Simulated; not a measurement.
# RbZnH3 (model cell, started as cubic perovskite with Zn in the octahedra), mode at Γ of 22.6i cm⁻¹, pattern of space group no. 4: energy from the parent against largest atomic shift, fitted and tested on a withheld row

System: RbZnH3 (model cell, started as cubic perovskite with Zn in the octahedra), mode at Γ of 22.6i cm⁻¹, pattern of space group no. 4, 2 Rb, 2 Zn and 6 H in the cell. Cell as run: a = 5.368, b = 5.777, c = 5.142 Å, angles 90.0, 90.0, 90.0°, 10 atoms. From the study “RbZnH3 in Pmc2_1, a phase reached by a soft mode: a soft mode frozen in”.

Method: DFT PBEsol, scalar-relativistic, plane waves, PAW; PAW set soft_1. Settings shared by all rows: cutoff 420 eV, 4×4×4 k-mesh. How so shallow a well moves with the k mesh was not tested. Each path keeps the symmetry of its pattern, so a lower phase may lie along a pattern not tried. The starting cell was built on a prototype and not taken from a measurement, so the phase need not exist.

Results; the value marked ? is withheld:

| largest atomic shift (Å) | energy from the parent (meV/atom) |
| --- | --- |
| 0 | 0.000 |
| 0.04 | -0.008 |
| 0.08 | -0.029 |
| 0.14 | ? |
| 0.22 | 0.050 |
| 0.32 | 0.810 |
| 0.45 | 4.061 |

Choose a law, fit it, and give the withheld energy from the parent (largest atomic shift = 0.14 Å).

**Law.** Measured from the parent, where it is zero, the energy is expanded in even powers of the amplitude, as for a mode whose two signs are alike. In symbols, E = c2 u² + c4 u⁴ + c6 u⁶, with energy from the parent in meV/atom.

**Fit.** Least squares on 5 rows gives c2 = -5.32986, c4 = 133.336 and c6 = -39.4175.

| largest atomic shift (Å) | computed | fit | computed − fit |
| --- | --- | --- | --- |
| 0.04 | -0.008 | -0.0082 | 0.0002 |
| 0.08 | -0.029 | -0.0287 | -0.0003 |
| 0.22 | 0.050 | 0.0499 | 0.0001 |
| 0.32 | 0.810 | 0.8100 | 0.0000 |
| 0.45 | 4.061 | 4.0610 | 0.0000 |

The quadratic term is negative, so the parent is unstable along this mode; the fit's minimum lies at u = 0.142 Å, 0.0536 meV/atom down.

**Prediction.** At largest atomic shift = 0.14 Å the law predicts -0.0535 meV/atom. The computed value is -0.054 meV/atom, within one unit of its last digit of the prediction. The row lies between fitted rows, so this is an interpolation. The miss is of the size of the rounding of the printed values.

Measured cost of this study's runs, whether or not they are used above (PBEsol, RbZnH3, cutoff 420 eV), all on 8 threads of Intel Xeon at 2.80GHz (Skylake/Cascade Lake), shared host:

| run | atoms | k-mesh | q-mesh | runs | wall time |
| --- | --- | --- | --- | --- | --- |
| SCF | 5 | 4×4×4 | – | 1 | 0.46 s |
| cell relaxation | 5 | 10×10×10 to 12×12×12 | – | 3 | 1.4 to 4.3 s each |
| DFPT phonons | 5 | 12×12×12 | various | 2 | 18 s to 6.7 min each |
| SCF | 10 | 4×4×4 to 10×8×8 | – | 36 | 1.4 to 2.9 s each |
| cell relaxation | 10 | 4×4×4 to 10×8×8 | – | 8 | 2.7 to 59 s each |
| DFPT phonons | 10 | 4×4×4 to 6×6×8 | – | 4 | 32 to 88 s each |
| SCF | 20 | 8×8×8 | – | 7 | 7.7 to 9.7 s each |
| cell relaxation | 20 | 8×8×8 | – | 1 | 63 s |

[Hosts, paths, dates, database ids (printed as entryN), source tags and the programs' standing remarks are cut or masked in the printed files.]
